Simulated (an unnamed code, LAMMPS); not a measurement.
# How settings change the result for aqueous Zn2+ and SO4 2-, 2.2 mol of salt per kg of water at 330 K (165 atoms), part 2 of 3

One fixed geometry of aqueous Zn2+ and SO4 2-, 2.2 mol of salt per kg of water at 330 K (165 atoms) is solved on a ladder of settings. A setting counts as converged where the r.m.s. difference of forces stays under 1 % of the r.m.s. force.

unnamed code; Kohn-Sham DFT, PBE+D4, PAW (set soft_2), plane waves.

The cell: 59 O, 2 S, 102 H and 2 Zn. The network of contacts between molecules at the start is that of the classical potential that made the cell. The density was typed from a rule of thumb and may lie off the real one at this temperature. Only the Γ point is sampled in the main run, in a cell whose shortest periodic width is 12 Å.

So far. Step 4 (Own harder PAW set (930 eV)): Forces differ from the reference by 12 meV/Å r.m.s., 1.2 % of their size; the pressure by -0.066 GPa and the gap by +0.032 eV. It took 2 min and 12 cycles; the reference's time can't be set against it, since the two runs asked for unlike analyses.

## 5. Cutoff 300 eV

A lower cutoff means fewer plane waves; the question is what that does to the forces. It goes from 420 to 300 eV.

This step: Kohn-Sham DFT, PBE+D4, PAW (set soft_2), plane waves (unnamed code).

File input.yaml:

```yaml
crystal:
  lattice:
    - [11.50753, 0.0, 0.0]
    - [0.0, 11.50753, 0.0]
    - [0.0, 0.0, 11.50753]
  atoms:
    [... the 165 atom lines of step 3 ...]
kpoints:
  mp_grid: { grid: [1, 1, 1] }
hamiltonian:
  xc: pbe
  dispersion: d4
scf:
  occupations: { method: fermi_dirac, width: 0.05 }
output:
  forces: true
  stress: true
  populations: true
  dos:
    method: { smearing: { sigma: 0.1 } }
    de: 0.1
    projected: { site_lists: { H: [H], O: [O], S: [S], Zn: [Zn] } }
  eigenvalues: true
basis:
  ecutwfc: "300 eV"
```

The run is started by

```console
$ dft run input.yaml --threads 4 --pin off --max-ram 8192MiB --backend cpu --events-out ev --progress --plain --runs-dir out
```

Numbers of over 12 decimals in the logs are rounded to 6 here.

Log:

```text
Warning: basis.ecutwfc = 300 eV is below the records' recommended 420 eV, and the density's cutoff is lower with it unless basis.ecutrho_ratio is high enough to keep the records' density cutoff: compare with a run at a higher cutoff
[...]
Crystal: 165 atoms, lattice volume = 1523.864 Å³
Basis set: ecut = 300 eV, 17941 PW (Γ), exchange–correlation on 144×144×144 points (8 copies of the dense FFT grid, shifted against one another)
Bands: 411, of which v1, the nominal top of the filled ones, is band 246 counted from 1 (245 counted from 0)
Symmetry: 1 space group operations
[...]
k-points: 1
[...]
SCF iter   1: F=—  HF=-43526.074197 eV  |F-HF|=—  |Δ(HF+E_count)|=         —  Δρ=1.71e-2  dr2=1.08e0  ethr=1.77e-3  ⟨swp⟩=6.0  Hψ=1924  notcnv=0  defer=71
[...]
SCF iter  10: F=-43525.983823 eV  HF=-43525.983823 eV  |F-HF|=2.77e-9  |Δ(HF+E_count)|=  9.09e-10  Δρ=1.11e-6  dr2=1.69e-8  ethr=2.03e-11  ⟨swp⟩=4.0  Hψ=1092  notcnv=0
SCF 1 converged in 10 iterations: F = -43525.983823 eV  dr2 = 1.69e-8
[...]
SCF converged after 10 iterations
Free energy (F): -43525.983823 eV
[...]
Internal energy: -43525.983823 eV  (E = F + TS)
E sigma→0 (E₀):  -43525.983823 eV
Fermi energy:    1.138537 eV
[...]
--- Forces (eV/Å), atoms counted from 1 ---
  atom   1  O     -2.78217526     7.90112207     1.24404882
  atom   2  S      2.31021392    -5.33275197    -0.59572857
  atom   3  O      1.24049524     0.51041888    -2.27853601
  atom   4  O      3.72879516     0.27702942     1.21666808
  atom   5  O      0.18829321    -1.43605525    -2.88815616
  atom   6  O      0.19717295    -1.21446233    -3.61477980
  atom   7  S     -0.72358278     1.49170429     0.43104420
  atom   8  O      1.62563732    -2.00331040     2.56613364
  atom   9  O     -1.88258527    -6.60630917    -1.03585169
  atom  10  O      4.93685662     4.39286073    -0.50046977
  atom  11  O     -0.00516018    -0.55783529     0.71827884
  atom  12  H     -0.14199307     0.71716588    -0.58593904
  atom  13  H     -0.00505938    -1.18088211    -0.24772803
  atom  14  O     -0.04579576     1.31925636     0.00367384
[...]
atom 164  Zn    -2.96249565     2.07536217     2.28179196
  atom 165  Zn    -2.43868687    -1.82502160     1.19823563
  max |Σ_I F_I| component: 8.76e-5 eV/Å
--- Stress (GPa, compression-positive) ---
        2.646336      -0.012178      -0.505832
       -0.012179       2.388819       0.062380
       -0.505832       0.062380       1.214154
  P = ⅓ Tr σ = 2.0831 GPa (20.831 kbar)
--- Band table (eV) ---
[...]
--- Löwdin populations: 165 sites ---
  site symbol       q [e]
     0      O      6.7537
     1      S      3.3492
     2      O      6.8686
[...]
164     Zn     10.4233
  spilling = 0.011210 (of n_electrons = 492.000000)
```

Elapsed: 25 s, on 4 threads of Arm Neoverse V1, shared host; peak memory 1.5 GiB; 96 s of CPU time.

The program notes that the cutoff lies under the one recommended for these potentials.

Forces differ from the reference by 41 meV/Å r.m.s., 4.3 % of their size, over a tolerance of 1 %; the energy by +192 meV/atom, the pressure by -0.18 GPa and the gap by +0.014 eV. The setting is coarser than the default on purpose.

## 6. Functional RPBE+D4

This functional strengthens the gradient correction of exchange, which tends to weaken binding against PBE. Besides, the parameters of the dispersion term change with the functional.

This step: Kohn-Sham DFT, RPBE+D4, PAW (set soft_2), plane waves (unnamed code).

Edit input.yaml of step 5 so:

```diff
@@ -10,3 +10,3 @@
 hamiltonian:
-  xc: pbe
+  xc: rpbe
   dispersion: d4
@@ -23,3 +23 @@
   eigenvalues: true
-basis:
-  ecutwfc: "300 eV"
```

Log:

```text
[...]
Crystal: 165 atoms, lattice volume = 1523.864 Å³
Basis set: ecut = 420 eV, 29711 PW (Γ), exchange–correlation on 160×160×160 points (8 copies of the dense FFT grid, shifted against one another)
Bands: 411, of which v1, the nominal top of the filled ones, is band 246 counted from 1 (245 counted from 0)
Symmetry: 1 space group operations
[...]
k-points: 1
[...]
SCF iter   1: F=—  HF=-43699.201300 eV  |F-HF|=—  |Δ(HF+E_count)|=         —  Δρ=5.20e-3  dr2=3.03e-1  ethr=1.77e-3  ⟨swp⟩=5.0  Hψ=1732  notcnv=0  defer=136
[...]
SCF iter   8: F=—  HF=-43699.009749 eV  |F-HF|=—  |Δ(HF+E_count)|=   7.35e-7  Δρ=8.93e-6  dr2=1.02e-6  ethr=8.51e-10  ⟨swp⟩=3.0  Hψ=564  notcnv=0  defer=158
SCF iter   9: F=-43699.009748 eV  HF=-43699.009749 eV  |F-HF|=2.17e-8  |Δ(HF+E_count)|=   9.63e-8  Δρ=2.31e-6  dr2=8.07e-8  ethr=2.03e-11  ⟨swp⟩=13.0  Hψ=3062  notcnv=0
SCF 1 converged in 9 iterations: F = -43699.009748 eV  dr2 = 8.07e-8
[...]
SCF converged after 9 iterations
Free energy (F): -43699.009748 eV
[...]
Internal energy: -43699.009748 eV  (E = F + TS)
E sigma→0 (E₀):  -43699.009748 eV
Fermi energy:    1.424368 eV
[...]
Σ components = -43699.009748   (vs F -43699.009748, Δ=0.00e0)
--- Forces (eV/Å), atoms counted from 1 ---
  atom   1  O     -2.75778380     7.89428919     1.33588684
  atom   2  S      2.40903875    -5.36853426    -0.63824734
  atom   3  O      1.18079580     0.46205593    -2.22651275
  atom   4  O      3.55508182     0.31284225     1.11587184
[...]
atom 165  Zn    -2.23714859    -1.64039766     1.10511053
  max |Σ_I F_I| component: 4.33e-5 eV/Å
--- Stress (GPa, compression-positive) ---
        3.132010       0.019304      -0.391350
        0.019304       2.917150       0.071994
       -0.391350       0.071995       1.728116
  P = ⅓ Tr σ = 2.5924 GPa (25.924 kbar)
--- Band table (eV) ---
[...]
--- Löwdin populations: 165 sites ---
  site symbol       q [e]
     0      O      6.7471
     1      S      3.3551
     2      O      6.8638
[...]
164     Zn     10.4199
  spilling = 0.011859 (of n_electrons = 492.000000)
```

Wall time 32 s (4 threads); peak memory 2.1 GiB.

Forces differ from the reference by 73 meV/Å r.m.s., 7.6 % of their size; the pressure by +0.33 GPa and the gap by +0.16 eV.

## 7. Dispersion off

The dispersion term is taken out, to show its share in the forces. Such a term doesn't depend on the density, so the levels stay.

This step: Kohn-Sham DFT, PBE, PAW (set soft_2), plane waves (unnamed code).

Edit input.yaml of step 6 so:

```diff
@@ -10,4 +10,3 @@
 hamiltonian:
-  xc: rpbe
-  dispersion: d4
+  xc: pbe
 scf:
```

Log:

```text
[...]
Crystal: 165 atoms, lattice volume = 1523.864 Å³
Basis set: ecut = 420 eV, 29711 PW (Γ), exchange–correlation on 160×160×160 points (8 copies of the dense FFT grid, shifted against one another)
Bands: 411, of which v1, the nominal top of the filled ones, is band 246 counted from 1 (245 counted from 0)
Symmetry: 1 space group operations
[...]
k-points: 1
[...]
SCF iter   1: F=—  HF=-43550.846331 eV  |F-HF|=—  |Δ(HF+E_count)|=         —  Δρ=3.35e-3  dr2=1.70e-1  ethr=1.77e-3  ⟨swp⟩=5.0  Hψ=1731  notcnv=0  defer=137
[...]
SCF iter   8: F=—  HF=-43550.726590 eV  |F-HF|=—  |Δ(HF+E_count)|=   1.89e-6  Δρ=8.59e-6  dr2=9.31e-7  ethr=6.04e-10  ⟨swp⟩=2.0  Hψ=499  notcnv=0  defer=158
SCF iter   9: F=-43550.726590 eV  HF=-43550.726590 eV  |F-HF|=2.06e-8  |Δ(HF+E_count)|=   3.99e-9  Δρ=2.07e-6  dr2=6.08e-8  ethr=2.03e-11  ⟨swp⟩=13.0  Hψ=2928  notcnv=0
SCF 1 converged in 9 iterations: F = -43550.726590 eV  dr2 = 6.08e-8
[...]
SCF converged after 9 iterations
Free energy (F): -43550.726590 eV
[...]
Internal energy: -43550.726590 eV  (E = F + TS)
E sigma→0 (E₀):  -43550.726590 eV
Fermi energy:    1.189135 eV
[...]
Σ components = -43550.726590   (vs F -43550.726590, Δ=0.00e0)
--- Forces (eV/Å), atoms counted from 1 ---
  atom   1  O     -2.70131430     7.71024586     1.28292071
  atom   2  S      2.36823448    -5.38036938    -0.63574356
  atom   3  O      1.23051291     0.54663497    -2.23150953
  atom   4  O      3.43223770     0.33375986     1.03944265
[...]
atom 165  Zn    -2.24852575    -1.70240098     1.09831391
  max |Σ_I F_I| component: 6.37e-5 eV/Å
--- Stress (GPa, compression-positive) ---
        3.539937      -0.021106      -0.403567
       -0.021106       3.370220       0.045740
       -0.403567       0.045740       2.268881
  P = ⅓ Tr σ = 3.0597 GPa (30.597 kbar)
--- Band table (eV) ---
[...]
--- Löwdin populations: 165 sites ---
  site symbol       q [e]
     0      O      6.7424
     1      S      3.3608
     2      O      6.8582
[...]
164     Zn     10.4272
  spilling = 0.011702 (of n_electrons = 492.000000)
```

Run time: 28 s. Hardware: 4 threads; peak memory 2.1 GiB.

Forces differ from the reference by 7.8 meV/Å r.m.s., 0.81 % of their size; the pressure by +0.79 GPa.

## 8. Support functions low

With localised support functions most steps grow linearly with size, though the diagonalisation grows faster unless the density matrix is cut; this run measures error and cost at this size.

This step: Kohn-Sham DFT, PBE+D4, PAW (set soft_2), localised support functions (low) (unnamed code).

input.yaml, the sections that differ from step 7:

```yaml
hamiltonian:
  xc: pbe
  dispersion: d4
scf:
  occupations: { method: fermi_dirac, width: 0.05 }
  eigensolver: { kind: { support_functions: { accuracy: low } } }
  max_iter: 150
output:
  forces: true
  stress: true
  populations: true
  dos:
    method: { smearing: { sigma: 0.08 } }
    de: 0.1
    projected: { site_lists: { H: [H], O: [O], S: [S], Zn: [Zn] } }
  eigenvalues: true
# crystal, kpoints: as in step 7
```

Log:

```text
Warning: scf.eigensolver.kind.support_functions: disabling space-group detection — the functions' gradient is summed over unrotated k-points, so no spatial operation reduces the k-mesh or symmetrises the density; time reversal is kept, so that k and −k are solved as one point where they differ and the mesh holds both, and exact exchange and, on two spinor components, a DFT+U term hold to it where the run has them: [...]
settings of this run that can trade accuracy for cost: scf.eigensolver.kind.support_functions; scf.eigensolver.kind.support_functions.accuracy: low [...]
[...]
Crystal: 165 atoms, lattice volume = 1523.864 Å³
Basis set: ecut = 420 eV, 29711 PW (Γ), exchange–correlation on 180×180×180 points (8 copies of the dense FFT grid, shifted against one another)
Bands: 296, of which v1, the nominal top of the filled ones, is band 246 counted from 1 (245 counted from 0)
Symmetry: 1 space group operations
k-points: 1
[...]
SCF iter   1: F=—  HF=-43555.162200 eV  |F-HF|=—  |Δ(HF+E_count)|=         —  Δρ=1.12e-1  dr2=1.62e2  ethr=1.00e-1
[...]
SCF iter  15: F=—  HF=-43558.583267 eV  |F-HF|=—  |Δ(HF+E_count)|=   2.91e-3  Δρ=1.87e-4  dr2=3.20e-4  ethr=7.70e-8  κ⁻¹=1.3e-5(r=7)
SCF iter  16: F=-43558.584126 eV  HF=-43558.584139 eV  |F-HF|=1.32e-5  |Δ(HF+E_count)|=   8.71e-4  Δρ=2.65e-5  dr2=6.89e-6  ethr=6.50e-8
SCF 1 converged in 16 iterations: F = -43558.606592 eV  dr2 = 6.89e-6
[...]
output.dos: on the support functions the solved levels are converged up to 6.001 eV from the Fermi level, so that the curves end at 5.543 eV, below the run's highest bands: a larger scf.n_extra_bands or scf.max_iter (beside forces or a stress its default or more) can extend them
SCF converged after 16 iterations
Stability not checked: this state was not tested for a lower state beside it, because the mixer in use, unlike msr1, does not test its closes by its own steps (another_mixer; see scf.mixing.algorithm and scf.lower_state_search)
Free energy (F): -43558.606592 eV
[...]
Internal energy: -43558.606592 eV  (E = F + TS)
E sigma→0 (E₀):  -43558.606592 eV
Fermi energy:    1.188766 eV
[...]
Σ components = -43558.606592   (vs F -43558.606592, Δ=0.00e0)
--- Forces (eV/Å), atoms counted from 1 ---
  atom   1  O     -2.69605487     7.69771199     1.27413330
  atom   2  S      2.35309464    -5.37217526    -0.61985967
  atom   3  O      1.21898148     0.54544527    -2.22131907
  atom   4  O      3.42447993     0.33826004     1.04505591
[...]
atom 165  Zn    -2.24153294    -1.68143964     1.09478611
  max |Σ_I F_I| component: 4.00e-3 eV/Å
--- Stress (GPa, compression-positive) ---
        2.677874      -0.010345      -0.401934
       -0.010346       2.487094       0.051225
       -0.401933       0.051224       1.380068
  P = ⅓ Tr σ = 2.1817 GPa (21.817 kbar)
--- Band table (eV) ---
[...]
--- Löwdin populations: 165 sites ---
  site symbol       q [e]
     0      O      6.7418
     1      S      3.3614
     2      O      6.8576
[...]
164     Zn     10.4275
  spilling = 0.011727 (of n_electrons = 492.000000)
[...]
```

The job ended after 3.7 min (4 threads; peak memory 3.7 GiB; 15 min of CPU time).

The program notes that the band table was not solved further than the SCF left it and it switched symmetry off.

Keys that differ from the reference: support_functions.accuracy = "low" and scf.max_iter = 150.

Forces differ from the reference by 12 meV/Å r.m.s., 1.3 % of their size, over a tolerance of 1 %; the energy by -6.1 meV/atom and the pressure by -0.085 GPa. It took 3.7 min and 16 cycles; the reference's time can't be set against it, since the two runs asked for unlike analyses.

## 9. K-mesh 2×2×2

A denser mesh tests the sampling of the Brillouin zone.

This step: Kohn-Sham DFT, PBE+D4, PAW (set soft_2), plane waves (unnamed code).

input.yaml, the sections that differ from step 8:

```yaml
kpoints:
  mp_grid: { grid: [2, 2, 2] }
scf:
  occupations: { method: fermi_dirac, width: 0.05 }
output:
  forces: true
  stress: true
  populations: intrinsic
  dos:
    method: { smearing: { sigma: 0.1 } }
    de: 0.1
    projected: { site_lists: { H: [H], O: [O], S: [S], Zn: [Zn] } }
  eigenvalues: true
# crystal, hamiltonian: as in step 8
```

Log:

```text
[...]
Crystal: 165 atoms, lattice volume = 1523.864 Å³
Basis set: ecut = 420 eV, 29711 PW (Γ), exchange–correlation on 160×160×160 points (8 copies of the dense FFT grid, shifted against one another)
Bands: 411, of which v1, the nominal top of the filled ones, is band 246 counted from 1 (245 counted from 0)
Symmetry: 1 space group operations
[...]
k-points: 8
[...]
SCF iter   1: F=—  HF=-43557.762488 eV  |F-HF|=—  |Δ(HF+E_count)|=         —  Δρ=3.35e-3  dr2=1.70e-1  ethr=1.77e-3  ⟨swp⟩=5.1  Hψ=14106  notcnv=0  defer=1011
[...]
SCF iter   8: F=—  HF=-43557.640819 eV  |F-HF|=—  |Δ(HF+E_count)|=   1.92e-6  Δρ=8.43e-6  dr2=8.96e-7  ethr=6.20e-10  ⟨swp⟩=2.1  Hψ=3980  notcnv=0  defer=1271
SCF iter   9: F=-43557.640819 eV  HF=-43557.640819 eV  |F-HF|=2.18e-8  |Δ(HF+E_count)|=   2.58e-8  Δρ=2.15e-6  dr2=6.35e-8  ethr=2.03e-11  ⟨swp⟩=13.6  Hψ=23068  notcnv=0
SCF 1 converged in 9 iterations: F = -43557.640819 eV  dr2 = 6.35e-8
[...]
SCF converged after 9 iterations
Free energy (F): -43557.640819 eV
[...]
Internal energy: -43557.640819 eV  (E = F + TS)
E sigma→0 (E₀):  -43557.640819 eV
Fermi energy:    1.243039 eV
[...]
Σ components = -43557.640819   (vs F -43557.640819, Δ=0.00e0)
--- Forces (eV/Å), atoms counted from 1 ---
  atom   1  O     -2.69996126     7.70799005     1.28101811
  atom   2  S      2.36025251    -5.37646655    -0.62534986
  atom   3  O      1.21769575     0.54372563    -2.22056580
  atom   4  O      3.42396772     0.33536539     1.04538648
[...]
atom 165  Zn    -2.24378863    -1.68680637     1.10039435
  max |Σ_I F_I| component: 5.43e-5 eV/Å
--- Stress (GPa, compression-positive) ---
        2.752916      -0.012765      -0.398833
       -0.012764       2.572443       0.050125
       -0.398833       0.050125       1.476089
  P = ⅓ Tr σ = 2.2671 GPa (22.671 kbar)
--- Band table (eV; the first three rows and the last of 8) ---
[...]
--- intrinsic populations: 165 sites ---
  site symbol       q [e]
     0      O      6.8821
     1      S      3.4085
     2      O      6.9988
[...]
164     Zn     10.4454
  spilling = 0.000000 (of n_electrons = 492.000000)
```

Elapsed: 4.3 min, on 4 threads; peak memory 6.2 GiB; 17 min of CPU time.

The program notes that it cut back its work space to fit the memory limit.

Forces differ from the reference by 1.1 meV/Å r.m.s., 0.11 % of their size, well within a tolerance of 1 %; the energy by -0.28 meV/atom and the gap by -0.0085 eV. It took 4.3 min and 9 cycles; the reference's time can't be set against it, since the two runs asked for unlike analyses.

## 10. A run with a doubtful setting

A doubtful change is made on purpose, to see how the program answers.

The cell differs from the one that the last finished run ended in (a 11.508 → 21.746 Å, b 11.508 → 21.746 Å, c 11.508 → 21.746 Å).

File input.yaml:

```yaml
crystal:
  lattice:
    - [21.74607979, 0.0, 0.0]
    - [0.0, 21.74607979, 0.0]
    - [0.0, 0.0, 21.74607979]
  atoms:
    [... the 165 atom lines of step 3 ...]
kpoints:
  mp_grid: { grid: [1, 1, 1] }
hamiltonian:
  xc: pbe
  dispersion: d4
scf:
  occupations: { method: fermi_dirac, width: 0.05 }
  max_iter: 75
output:
  forces: true
```

Log:

```text
Engine: dft, aarch64-unknown-linux-gnu
Pseudopotentials: kind: paw
Pseudopotential: O, paw, valence charge 6, recommended cutoff 420 eV (normal), O.paw
Pseudopotential: S, paw, valence charge 6, recommended cutoff 420 eV (normal), S.paw
Pseudopotential: H, paw, valence charge 1, recommended cutoff 420 eV (normal), H.paw
Pseudopotential: Zn, paw, valence charge 12, recommended cutoff 420 eV (normal), Zn.paw
[... 5 lines on functional and potentials left out ...]
Crystal: 165 atoms, lattice volume = 10283.547 Å³
Basis set: ecut = 420 eV, 200693 PW (Γ), exchange–correlation on 300×300×300 points (8 copies of the dense FFT grid, shifted against one another)
Bands: 411, of which v1, the nominal top of the filled ones, is band 246 counted from 1 (245 counted from 0)
Symmetry: 1 space group operations
Space group: P1 (ITA 1), of the structure as read, at distance tolerance 2.2e-4 Å
k-points: 1
[... 9 lines on functional and potentials left out ...]
Initial density: superposition of atomic densities (neutral atoms: chi_scale 0, normalization atom), corrected by the library's trained network
Initial wavefunctions: pseudopotential atomic-orbital guess
Functional: x = pbe(κ = 0.804, μ = 0.219515), c = pbe(β = 0.066725)
SCF iter   1: F=—  HF=-43085.416706 eV  |F-HF|=—  |Δ(HF+E_count)|=         —  Δρ=5.40e-2  dr2=7.74e2  ethr=1.77e-3  ⟨swp⟩=6.0  Hψ=2707  notcnv=0  defer=53
preconditioner: auto → LDOS  [metal: Δε(μ)=0.048 eV  Ē_g=5.039 eV  σ=0.050 eV  W_gap=0.23  n_scr=750 (ndim 8)  ℏωp=7.0 eV  f_vac=0.638  D(μ)=49.44/eV (n_scr^D=146)  β→1.0]
```

Wall time 1.9 min (4 threads); peak memory 6.8 GiB.

The run was cut off at its time limit.

The change made on purpose: crystal.lattice.

## 11. Cost against change

Each row is set against the plane-wave reference (Kohn-Sham DFT, PBE+D4, PAW (set soft_2), plane waves; r.m.s. force component 0.962 eV/Å). Energies are set beside the reference only for runs with its functional, potentials and electron count. The program adds a Pulay correction for the finite basis to its stress, so pressure follows the cutoff otherwise than in a code without one. Times are for 4 threads of Arm Neoverse V1, shared host. The reference's time includes grids, which some other runs skip.

```tsv
run	Δ force, r.m.s. (meV/Å)	share of r.m.s. force (%)	Δ energy (meV/atom)	Δ pressure (GPa)	Δ gap (eV)	cycles	time	host memory (GiB)
reference	-	-	-	-	-	9	35 s	2.1
own harder PAW set (930 eV)	11.6	1.21	-	-0.0659	0.0315	12	2 min	6.2
cutoff 300 eV	41.2	4.28	192	-0.183	0.014	10	25 s	1.5
functional RPBE+D4	72.9	7.58	-	0.326	0.163	9	32 s	2.1
dispersion off	7.76	0.807	-	0.793	0	9	28 s	2.1
support functions low	12.3	1.28	-6.13	-0.0845	5.0e-4	16	3.7 min	3.7
k-mesh 2×2×2	1.05	0.109	-0.282	0.001	-0.0085	9	4.3 min	6.2
```

(Part 2 of 3 ends here.)

[Logs are printed without paths, hosts, clocks, repeated set-up lines and the standing remarks that a program may print on its own settings, such as how far it seeks lower states.]

[Hosts, paths, dates, database ids (printed as entryN), source tags and the programs' standing remarks are cut or masked in the printed files.]
